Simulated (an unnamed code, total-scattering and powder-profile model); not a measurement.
**Reading a pair distribution function**

The sample is crystalline LiMn2. Simulated PDF in the usual small-box form: Gaussian pair peaks weighted by bi bj/⟨b⟩² (atomic numbers for X-rays), the baseline −4πρ₀r, resolution damping and a Fourier cut at Qmax. Settings: neutron weights, Uiso Mn 0.0054, Li 0.0078 Å², Qmax 30 Å⁻¹, Qdamp 0.02 Å⁻¹, Qbroad 0.017 Å⁻¹, δ₂ 0 Å², r up to 15.0 Å.

```text
 0.90  -0.97   1.05  -1.13   1.20  -1.28   1.35  -1.46
 1.50  -1.62   1.65  -1.76   1.80  -1.93   1.95  -2.09
 2.10  -1.14   2.25   5.41   2.40   4.37   2.55   0.72
 2.70   4.79   2.85   1.19   3.00  -2.65   3.15  -3.35
 3.30  -3.54   3.45  -3.71   3.60  -3.86   3.75  -3.51
 3.90   2.21   4.05   7.08   4.20   3.20   4.35   0.14
 4.50   0.80   4.65   5.26   4.80  -2.30   4.95  -4.35
 5.10   1.34   5.25   3.47   5.40  -0.54   5.55  -4.35
 5.70  -5.95   5.85  -5.76   6.00   1.10   6.15  11.93
 6.30   6.36   6.45  -0.88   6.60  -3.52   6.75  -4.82
 6.90   3.11   7.05   4.81   7.20  -2.56   7.35  -7.13
 7.50  -6.45   7.65  -0.60   7.80   1.09   7.95   3.79
 8.10   1.48   8.25   4.01   8.40  11.06   8.55  -0.79
 8.70  -7.62   8.85  -3.32   9.00   3.27   9.15  -1.12
 9.30  -3.67   9.45  -1.23   9.60   3.97   9.75  -3.99
 9.90  -6.69  10.05   5.26  10.20   7.48  10.35   2.18
10.50  -0.41  10.65   4.94  10.80  -3.03  10.95  -7.21
11.10  -1.20  11.25  -3.92  11.40  -4.78  11.55   5.50
11.70   1.04  11.85  -5.85  12.00   6.33  12.15  10.51
12.30   4.22  12.45  -4.08  12.60  -7.35  12.75  -4.47
12.90   8.66  13.05   0.84  13.20  -1.64  13.35   0.40
13.50  -8.72  13.65  -4.84  13.80   1.13  13.95   5.26
14.10  11.64  14.25  -1.16  14.40  -3.29  14.55   1.20
14.70  -2.69  14.85  -4.34  15.00  -6.72
```
(pairs of r in Å and G in Å⁻²)

Q: Which pairs make the first peaks, at what distances and how many?

| maximum (Å) | G (Å⁻²) | heaviest pairs near it |
| --- | --- | --- |
| 2.31 | 7.0 | Mn–Mn 2.314 Å, 6 per Mn on average |
| 2.72 | 4.9 | Mn–Li 2.714 Å, 6 per Mn on average |
| 4.02 | 7.3 | Mn–Mn 4.009 Å, 12 per Mn on average |

Weights bi bj/⟨b⟩² an atom pair: Mn–Mn 1.43, Mn–Li 0.73, Li–Li 0.37.

Further pairs under 3.3 Å, not among the heaviest above: Li–Li 2.835 Å, 4 per Li.

Below the shortest distance G follows −4πρ₀r with ρ₀ = 0.0855 Å⁻³, a slope of -1.075 Å⁻³. The cut at Qmax adds ripples of period 2π/Qmax = 0.21 Å.

The structure:

Space group Fd-3m (no. 227, origin choice 1), a = 6.5463 Å.

| site | atom | x | y | z |
| --- | --- | --- | --- | --- |
| 16c | Mn | 3/8 | 1/8 | 3/8 |
| 8b | Li | 1/4 | 3/4 | 1/4 |

The structure is made up (other elements in a known structure type) and was relaxed with DFT (PBEsol) in that symmetry; it need not be stable.

The run (unnamed code, cell relaxation, PBEsol, spin-polarised, LiMn2, 6 atoms, k-mesh 7×7×7, cutoff 420 eV) took 18 s on 4 threads of Arm Neoverse V2, shared host.

[Logs are printed without paths, hosts, clocks, repeated set-up lines and the standing remarks that a program may print on its own settings, such as how far it seeks lower states.]

[A formula made up here can match a known compound.]
